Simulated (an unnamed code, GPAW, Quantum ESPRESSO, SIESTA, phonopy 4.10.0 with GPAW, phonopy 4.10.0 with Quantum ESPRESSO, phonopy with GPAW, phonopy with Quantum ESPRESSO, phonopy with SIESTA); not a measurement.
# NaLiCl2 (R-3m): zone-centre modes from displaced atoms

Aim: the zone-centre modes of NaLiCl2 (R-3m) from the forces on displaced atoms, in more than one program.

Program: Quantum ESPRESSO 7.5. Level of theory: DFT LDA, plane waves, GBRV ultrasoft pseudopotentials (first level). Results are calculated unless marked as measured.

Most raw output is cut from this account.

The structure was built from a prototype and need not be the compound's stable phase.

## (1) The starting structure

Symmetry: R-3m, No. 166, trigonal system. Conventional cell: a = 3.808 Å, b = 3.808 Å, c = 18.657 Å, α = 90.00°, β = 90.00°, γ = 120.00°. Nearest to Li lie 6 Cl at 2.69 Å. Na has 6 Cl at 2.69 Å nearest. Nearest to Cl lie 3 Na at 2.69 Å and 3 Li at 2.69 Å. Farther neighbours and most contacts between anions are not listed.

## (2) A first look

A cheap run with smearing and empty bands tells whether the crystal has a gap, which sets the smearing width and the k meshes later on.

This step: DFT LDA, scalar-relativistic, plane waves, PAW; PAW set soft_1 (unnamed code).

The input, input.yaml:

```yaml
crystal:
  lattice:
    - [1.90421582, 1.09939952, 6.21914284]
    - [-1.90421582, 1.09939952, 6.21914284]
    - [0.0, -2.19879904, 6.21914284]
  atoms:
    - { symbol: Li, position: [0.0, 0.0, 0.0] }
    - { symbol: Na, position: [0.5, 0.5, 0.5] }
    - { symbol: Cl, position: [0.25, 0.25, 0.25] }
    - { symbol: Cl, position: [0.75, 0.75, 0.75] }
kpoints:
  mp_grid: { grid: [6, 6, 6] }
hamiltonian:
  xc: lda
  pseudopotentials: { kind: paw, paw: { folder: soft_1 }, xc_functional: pbe }
scf:
  occupations: { method: gaussian, width: 0.1 }
output:
  forces: true
  stress: true
  eigenvalues: true
```

Command:

```console
$ dft run input.yaml --threads 4 --pin off --max-ram 9216MiB --backend cpu --events-out ev --progress --plain --runs-dir out
```

It took 0.71 s on 4 threads of Arm Neoverse V2, shared host; peak memory 0.33 GiB; 2.4 s of CPU time.

Numbers from this step:

```yaml
pressure: -2.207 GPa
gap_on_the_k_mesh: 5.255 eV
volume_per_atom: 19.53 Å³
```

A gap of 5.3 eV opens on this mesh, so the crystal is taken as an insulator; the start stands at -2.2 GPa.

## (3) Relaxing the cell, Quantum ESPRESSO LDA

A level has its own equilibrium cell, which is sought here; levels that aren't relaxed below take the first one's cell. Plane waves with GBRV ultrasoft potentials: the basis doesn't move with the atoms and converges with the cutoff.

This step: DFT LDA, plane waves, GBRV ultrasoft pseudopotentials (Quantum ESPRESSO 7.5).

The input, relax.py:

```python
import os
import numpy as np
from ase.io import read, write
from ase.calculators.espresso import Espresso, EspressoProfile
from ase.constraints import FixSymmetry
from ase.optimize import BFGS
from ase.filters import FrechetCellFilter

def calculator(label):
    return Espresso(profile=EspressoProfile(command='mpirun -n 4 pw.x -nk 4', pseudo_dir=os.path.abspath('pseudo')), directory=label,
                    pseudopotentials={'Li': 'Li.upf', 'Na': 'Na.upf', 'Cl': 'Cl.upf'}, kpts=(6, 6, 6),
                    input_data=dict(ecutwfc=61.0, ecutrho=366.0, occupations='smearing', smearing='gaussian', degauss=0.002, conv_thr=1e-10,
                                    mixing_beta=0.7, electron_maxstep=200, tprnfor=True, tstress=True, disk_io='none'))

atoms = read('POSCAR')
atoms.set_constraint(FixSymmetry(atoms, symprec=1e-3))
atoms.calc = calculator('relax')
opt = BFGS(FrechetCellFilter(atoms), trajectory='relax.traj')
if not opt.run(fmax=0.002, steps=80):
    raise RuntimeError('relaxation not converged')
print('cell', atoms.cell.cellpar().round(4), 'volume per atom', round(atoms.get_volume() / len(atoms), 4))
```

The input, POSCAR:

```
Li Na Cl
 1.0000000000000000
     1.9042158199999999    1.0993995200000000    6.2191428399999999
    -1.9042158199999999    1.0993995200000000    6.2191428399999999
     0.0000000000000000   -2.1987990399999999    6.2191428399999999
 Li  Na  Cl 
   1   1   2
Direct
  0.0000000000000000 -0.0000000000000000 -0.0000000000000000
  0.5000000000000000  0.5000000000000000  0.5000000000000000
  0.2500000000000000  0.2500000000000000  0.2500000000000000
  0.7500000000000000  0.7500000000000000  0.7500000000000001
```

Command:

```console
$ python relax.py
```

The steps of the relaxation:

```csv
step,energy less that of the first step (eV),largest force (eV/Å),volume (Å³)
1,0.0000,0.5497,78.12
2,-0.0112,0.5229,77.90
3,-0.1195,0.2586,72.79
4,-0.1266,0.0548,73.76
5,-0.1275,0.0750,73.53
6,-0.1310,0.1100,72.59
7,-0.1338,0.0935,71.74
8,-0.1356,0.0315,71.20
9,-0.1358,0.0017,71.25
10,-0.1359,0.0048,71.32
11,-0.1359,0.0078,71.37
12,-0.1360,0.0134,71.46
13,-0.1362,0.0161,71.53
14,-0.1364,0.0125,71.52
15,-0.1364,0.0048,71.43
16,-0.1364,0.0006,71.37
```

```csv
"conventional cell, symmetrised",before,after,change
a (Å),3.808,3.677,-3.5 %
b (Å),3.808,3.677,-3.5 %
c (Å),18.657,18.289,-2.0 %
volume (Å³/atom),19.53,17.84,-8.6 %
```

The atoms that moved most (Å, as changes of fractional coordinates times the final cell):

```csv
atom,dx,dy,dz,length
Cl4,0.000,0.000,-0.142,0.142
Cl3,0.000,0.000,0.142,0.142
```

Final coordinates:

```xyz
4
Lattice="1.8383 1.0614 6.0962 -1.8383 1.0614 6.0962 0.0000 -2.1227 6.0962" Properties=species:S:1:pos:R:3 pbc="T T T"
Li    0.0000    0.0000    0.0000
Na    0.0000    0.0000    9.1444
Cl    0.0000    0.0000    4.7144
Cl    0.0000    0.0000   13.5744
```

Numbers from this step:

```yaml
volume_per_atom: 17.84 Å³
```

The cutoff is raised for this step, since the stress converges more slowly than the forces and a low one would shrink the cell.

## (4) Forces on displaced atoms, Quantum ESPRESSO LDA (own cell)

At the zone centre all cells move alike, so single atoms of the unit cell are moved, by 0.02 Å along the few directions that symmetry leaves unlike.

The input, forces.py:

```python
import os
import numpy as np
from ase.io import read, write
from ase.calculators.espresso import Espresso, EspressoProfile
from glob import glob

def calculator(label):
    return Espresso(profile=EspressoProfile(command='mpirun -n 4 pw.x -nk 4', pseudo_dir=os.path.abspath('pseudo')), directory=label,
                    pseudopotentials={'Li': 'Li.upf', 'Na': 'Na.upf', 'Cl': 'Cl.upf'}, kpts=(6, 6, 6),
                    input_data=dict(ecutwfc=45.0, ecutrho=270.0, occupations='smearing', smearing='gaussian', degauss=0.002, conv_thr=1e-10,
                                    mixing_beta=0.7, electron_maxstep=200, tprnfor=True, tstress=False, disk_io='none'))

forces = []
for name in sorted(glob('POSCAR-*')):
    atoms = read(name, format='vasp')
    atoms.calc = calculator(name.replace('POSCAR', 'disp'))
    forces.append(atoms.get_forces())
    print(name, 'energy', round(atoms.get_potential_energy(), 6), 'eV  largest force', round(float(abs(forces[-1]).max()), 5), 'eV/A', flush=True)
np.save('forces.npy', np.array(forces))
```

The input, POSCAR:

```
Li Na Cl
 1.0000000000000000
     1.8383367098673489    1.0613641943030827    6.0962431999999982
    -1.8383367098673482    1.0613641943030823    6.0962431999999982
     0.0000000000000000   -2.1227283886061730    6.0962432000000000
 Li  Na  Cl 
   1   1   2
Direct
  0.0000000000000000 -0.0000000000000000 -0.0000000000000000
  0.5000000000000000  0.4999999999999999  0.5000000000000000
  0.2577751000000000  0.2577751000000000  0.2577751000000000
  0.7422248999999997  0.7422249000000000  0.7422249000000001
```

The input, displace.py:

```python
import phonopy
from phonopy.interface.calculator import read_crystal_structure, write_supercells_with_displacements

cell, info = read_crystal_structure('POSCAR', interface_mode='vasp')
ph = phonopy.Phonopy(cell, supercell_matrix=[1, 1, 1], primitive_matrix='P')
ph.generate_displacements(distance=0.02)
write_supercells_with_displacements('vasp', ph.supercell, ph.supercells_with_displacements)
ph.save('phonopy_disp.yaml')
print(len(ph.supercells_with_displacements), 'displaced supercells of', len(ph.supercell), 'atoms')
```

Command:

```console
$ python displace.py
$ python forces.py
```

The largest force components lie between 0.047 and 0.070 eV/Å. The forces are taken at 45 Ry, well under the cutoff of the relaxation, so they carry a larger basis error.

## (5) Force constants by phonopy, Quantum ESPRESSO LDA (own cell)

Forces over shifts give the constants, symmetry fills in the rest, and the drift of the forces is removed so that the acoustic modes vanish at Γ.

The input, phonons.py:

```python
import numpy as np
import phonopy

ph = phonopy.load('phonopy_disp.yaml', produce_fc=False, is_nac=False)
f = np.load('forces.npy')
ph.forces = f - f.mean(axis=1, keepdims=True)
ph.produce_force_constants()
ph.symmetrize_force_constants()
ph.run_qpoints([[0, 0, 0]])
print('THz', np.round(ph.qpoints.frequencies[0], 3))
ph.set_irreps([0, 0, 0], degeneracy_tolerance=0.05)
ph.show_irreps()
```

Command:

```console
$ python phonons.py
```

Numbers from this step:

```yaml
highest_optical_zone_centre_mode_no_lo_to_term: 334.7 cm⁻¹
lowest_optical_zone_centre_mode: 128.1 cm⁻¹
```

No LO-TO term; unit eigenvectors of the mass-weighted matrix. Modes at Γ, with each element's share of the kinetic energy:

```csv
mode,frequency (cm⁻¹),Li %,Na %,Cl %
1,0.0,7,23,70
2,0.0,7,23,70
3,0.0,7,23,70
4,128.1,0,0,100
5,128.1,0,0,100
6,178.1,20,69,11
7,178.1,20,69,11
8,202.1,0,0,100
9,203.7,73,8,18
10,203.7,73,8,18
11,205.0,10,61,29
12,334.7,83,16,0
```

Displacements in mode 4 (128.1 cm⁻¹), the largest set to 1:
```
Li1  0.00  0.00  0.00
Na2  0.00  0.00  0.00
Cl3 -0.03  1.00  0.00
Cl4  0.03 -1.00  0.00
```

Displacements in mode 12 (334.7 cm⁻¹), the largest set to 1:
```
Li1  0.00  0.00  1.00
Na2  0.00  0.00 -0.24
Cl3  0.00  0.00 -0.02
Cl4  0.00  0.00 -0.02
```

The lowest optical mode at Γ lies at 128 cm⁻¹.

## (6) Relaxing the cell, GPAW LDA

A level has its own equilibrium cell, which is sought here; levels that aren't relaxed below take the first one's cell. Plane waves don't move with the atoms and converge with the cutoff; the PAW setups add fixed atomic parts.

This step: DFT LDA, scalar-relativistic, plane waves, GPAW PAW setups (GPAW 26.7.0).

The input, relax.py:

```python
import os
import numpy as np
from ase.io import read, write
from gpaw import GPAW, PW, FermiDirac
from ase.constraints import FixSymmetry
from ase.optimize import BFGS
from ase.filters import FrechetCellFilter

def calculator(label):
    return GPAW(mode=PW(850), xc='LDA', kpts={'size': (6, 6, 6), 'gamma': True}, occupations=FermiDirac(0.01),
                convergence={'forces': 1e-4, 'density': 1e-7}, maxiter=200, txt=label + '.txt')

atoms = read('POSCAR')
atoms.set_constraint(FixSymmetry(atoms, symprec=1e-3))
atoms.calc = calculator('relax')
opt = BFGS(FrechetCellFilter(atoms), trajectory='relax.traj')
if not opt.run(fmax=0.002, steps=80):
    raise RuntimeError('relaxation not converged')
print('cell', atoms.cell.cellpar().round(4), 'volume per atom', round(atoms.get_volume() / len(atoms), 4))
```

POSCAR is that of step 4.

Command:

```console
$ mpirun -n 4 gpaw python relax.py
```

Hardware: 4 MPI ranks.

The steps of the relaxation:

```csv
step,energy less that of the first step (eV),largest force (eV/Å),volume (Å³)
1,0.0000,0.0332,71.37
2,-0.0001,0.0307,71.39
3,-0.0005,0.0070,71.67
4,-0.0005,0.0072,71.68
5,-0.0006,0.0049,71.79
6,-0.0006,0.0016,71.81
7,-0.0006,0.0004,71.80
8,-0.0006,0.0007,71.80
9,-0.0006,0.0015,71.79
10,-0.0006,0.0020,71.78
```

```csv
"conventional cell, symmetrised",before,after,change
a (Å),3.677,3.685,+0.2 %
b (Å),3.677,3.685,+0.2 %
c (Å),18.289,18.310,+0.1 %
volume (Å³/atom),17.84,17.95,+0.6 %
```

The relaxed structure:

```
Li Na Cl
1.0
     1.84262    1.06384    6.10337
    -1.84262    1.06384    6.10337
     0.00000   -2.12768    6.10337
Li Na Cl
1 1 2
Direct
  0.00000 0.00000 0.00000
  0.50000 0.50000 0.50000
  0.25743 0.25743 0.25743
  0.74257 0.74257 0.74257
```

Numbers from this step:

- volume per atom: 17.95 Å³

Its volume is 0.6 % above that of the first level. The cutoff is raised for this step, since the stress converges more slowly than the forces and a low one would shrink the cell.

## (7) Displaced cells, GPAW LDA (own cell)

The input, forces.py:

```python
import os
import numpy as np
from ase.io import read, write
from gpaw import GPAW, PW, FermiDirac
from glob import glob
from ase.parallel import parprint, world

def calculator(label):
    return GPAW(mode=PW(650), xc='LDA', kpts={'size': (6, 6, 6), 'gamma': True}, occupations=FermiDirac(0.01),
                convergence={'forces': 1e-4, 'density': 1e-7}, maxiter=200, txt=label + '.txt')

forces = []
for name in sorted(glob('POSCAR-*')):
    atoms = read(name, format='vasp')
    atoms.calc = calculator(name.replace('POSCAR', 'disp'))
    forces.append(atoms.get_forces())
    parprint(name, 'energy', round(atoms.get_potential_energy(), 6), 'eV  largest force', round(float(abs(forces[-1]).max()), 5), 'eV/A', flush=True)
if world.rank == 0:
    np.save('forces.npy', np.array(forces))
```

The input, POSCAR:

```
Li Na Cl
 1.0000000000000000
     1.8426231995366342    1.0638390002675211    6.1033693000000007
    -1.8426231995366327    1.0638390002675215    6.1033693000000016
     0.0000000000000000   -2.1276780005350551    6.1033693000000024
 Li  Na  Cl 
   1   1   2
Direct
  0.0000000000000000 -0.0000000000000000 -0.0000000000000000
  0.5000000000000001  0.5000000000000000  0.5000000000000000
  0.2574315000000000  0.2574315000000000  0.2574315000000000
  0.7425684999999997  0.7425685000000001  0.7425684999999999
```

displace.py is that of step 4.

Command:

```console
$ python displace.py
$ mpirun -n 4 gpaw python forces.py
```

Numbers from this step:

| Quantity | Value |
| --- | --- |
| net force left over, by displaced cell | 0, 0, 0, 0 eV/Å |

The largest force components lie between 0.048 and 0.069 eV/Å. The forces are taken at 650 eV, well under the cutoff of the relaxation, so they carry a larger basis error.

## (8) Force constants by phonopy, GPAW LDA (own cell)

phonons.py is that of step 5.

Command:

```console
$ python phonons.py
```

Worked out from the results:

| Property | Result |
| --- | --- |
| highest optical zone-centre mode (no LO-TO term) | 336.4 cm⁻¹ |
| lowest optical zone-centre mode | 127.6 cm⁻¹ |

No LO-TO term; unit eigenvectors of the mass-weighted matrix. Modes at Γ, with each element's share of the kinetic energy:

```csv
mode,frequency (cm⁻¹),Li %,Na %,Cl %
1,0.0,7,23,70
2,0.0,7,23,70
3,0.0,7,23,70
4,127.6,0,0,100
5,127.6,0,0,100
6,177.6,15,72,13
7,177.6,15,72,13
8,201.0,0,0,100
9,203.6,9,61,29
10,207.0,78,5,17
11,207.0,78,5,17
12,336.4,84,16,0
```

The highest optical mode goes from 334.7 cm⁻¹ in the first level to 336.4 cm⁻¹, in a cell 0.6 % larger.

## (9) The two compared: Quantum ESPRESSO LDA GBRV ultrasoft 45 (own cell) and GPAW LDA 650 (own cell)

Modes are matched by rank at each shared wavevector, so modes of unlike symmetry can be paired where their order differs.

Numbers from this step:

- root-mean-square difference: 1.49 cm⁻¹
- largest difference: 3.32 cm⁻¹

Mode numbers are those of the first run; the acoustic modes at Γ are left out. Frequencies side by side, by row:

```csv
q (reciprocal lattice),mode,Quantum ESPRESSO LDA GBRV ultrasoft 45 (own cell) (cm⁻¹),GPAW LDA 650 (own cell) (cm⁻¹)
0 0 0,4,128.1,127.6
0 0 0,5,128.1,127.6
0 0 0,6,178.1,177.6
0 0 0,7,178.1,177.6
0 0 0,8,202.1,201
0 0 0,9,203.7,203.6
0 0 0,10,203.7,207
0 0 0,11,205,207
0 0 0,12,334.7,336.4
```

The largest difference on the solved modes is 3.3 cm⁻¹, 0.99 % of the first level's highest frequency, between 204 and 207 cm⁻¹ as paired by rank.

## (10) Atoms to rest in the given cell, SIESTA LDA SZP

The cell is kept, and the atoms are brought to rest at this level, so that the force constants belong to its own geometry. Strictly confined atomic orbitals (SZP) keep the basis small; forces then carry an error of the basis and a ripple from the real-space grid.

This step: DFT LDA, numerical atomic orbitals (SZP), PseudoDojo norm-conserving pseudopotentials converted to PSML (SIESTA 5.4.2).

The input, relax.py:

```python
import os
import numpy as np
from ase.io import read, write
from ase.units import Rydberg
from ase.calculators.siesta import Siesta
from ase.calculators.siesta.parameters import Species
from ase.constraints import FixSymmetry
from ase.optimize import BFGS

def calculator(label):
    return Siesta(label='siesta', directory=label, command='mpirun -n 4 siesta < PREFIX.fdf > PREFIX.out', xc='PW92', basis_set='SZP',
                  energy_shift=0.01 * Rydberg, mesh_cutoff=800 * Rydberg, spin='non-polarized', pseudo_path=os.path.abspath('pseudo'), symlink_pseudos=True,
                  species=[Species(symbol=e, basis_set='SZP', pseudopotential=e + '.psml') for e in ['Li', 'Na', 'Cl']],
                  fdf_arguments={'kgrid.MonkhorstPack': ['6 0 0 0.0', '0 6 0 0.0', '0 0 6 0.0'], 'SCF.DM.Tolerance': 1e-6, 'MaxSCFIterations': 200, 'SCF.MustConverge': True,
                                 'ElectronicTemperature': '0.01 eV', 'SCF.Mixer.Weight': 0.2, 'SCF.Mixer.History': 8, 'Diag.ParallelOverK': True, 'PAO.Polarization.NonPerturbative': True,
                                 'Grid.CellSampling': ['0.5 0.5 0.0', '0.5 0.0 0.5', '0.0 0.5 0.5']})

atoms = read('POSCAR')
atoms.set_constraint(FixSymmetry(atoms, symprec=1e-3))
atoms.calc = calculator('relax')
opt = BFGS(atoms, trajectory='relax.traj')
if not opt.run(fmax=0.002, steps=80):
    raise RuntimeError('relaxation not converged')
print('cell', atoms.cell.cellpar().round(4), 'volume per atom', round(atoms.get_volume() / len(atoms), 4))
```

The input, POSCAR:

```
Li Na Cl
 1.0000000000000000
     1.8383367098673489    1.0613641943030827    6.0962431999999982
    -1.8383367098673482    1.0613641943030823    6.0962431999999982
     0.0000000000000000   -2.1227283886061730    6.0962432000000000
 Li  Na  Cl 
   1   1   2
Direct
  0.0000000000000000 -0.0000000000000000 -0.0000000000000000
  0.5000000000000000  0.4999999999999999  0.5000000000000000
  0.2577751000000000  0.2577751000000000  0.2577751000000000
  0.7422248999999997  0.7422249000000000  0.7422249000000001
```

Command:

```console
$ python relax.py
```

Relaxation path:

```csv
step,energy less that of the first step (eV),largest force (eV/Å)
1,0.0000,0.0388
2,0.0000,0.0357
3,-0.0003,0.0006
```

The relaxed structure:

```
CELL_PARAMETERS angstrom
1.83834 1.06136 6.09624
-1.83834 1.06136 6.09624
0.00000 -2.12273 6.09624
ATOMIC_POSITIONS crystal
Li 0.00000 0.00000 0.00000
Na 0.50000 0.50000 0.50000
Cl 0.25740 0.25740 0.25740
Cl 0.74260 0.74260 0.74260
```

Worked out from the results:

| Quantity | Value |
| --- | --- |
| volume per atom | 17.84 Å³ |

The free energy falls by 0.1 meV an atom, and the optimiser's largest gradient ends at 5.9e-4 eV/Å.

(Part 1 of 2 ends here.)

[Host names and launcher messages were left out of these logs when they were recorded.]

[Logs are printed without paths, hosts, clocks, repeated set-up lines and the standing remarks that a program may print on its own settings, such as how far it seeks lower states.]

[Hosts, paths, dates, database ids (printed as entryN), source tags and the programs' standing remarks are cut or masked in the printed files.]
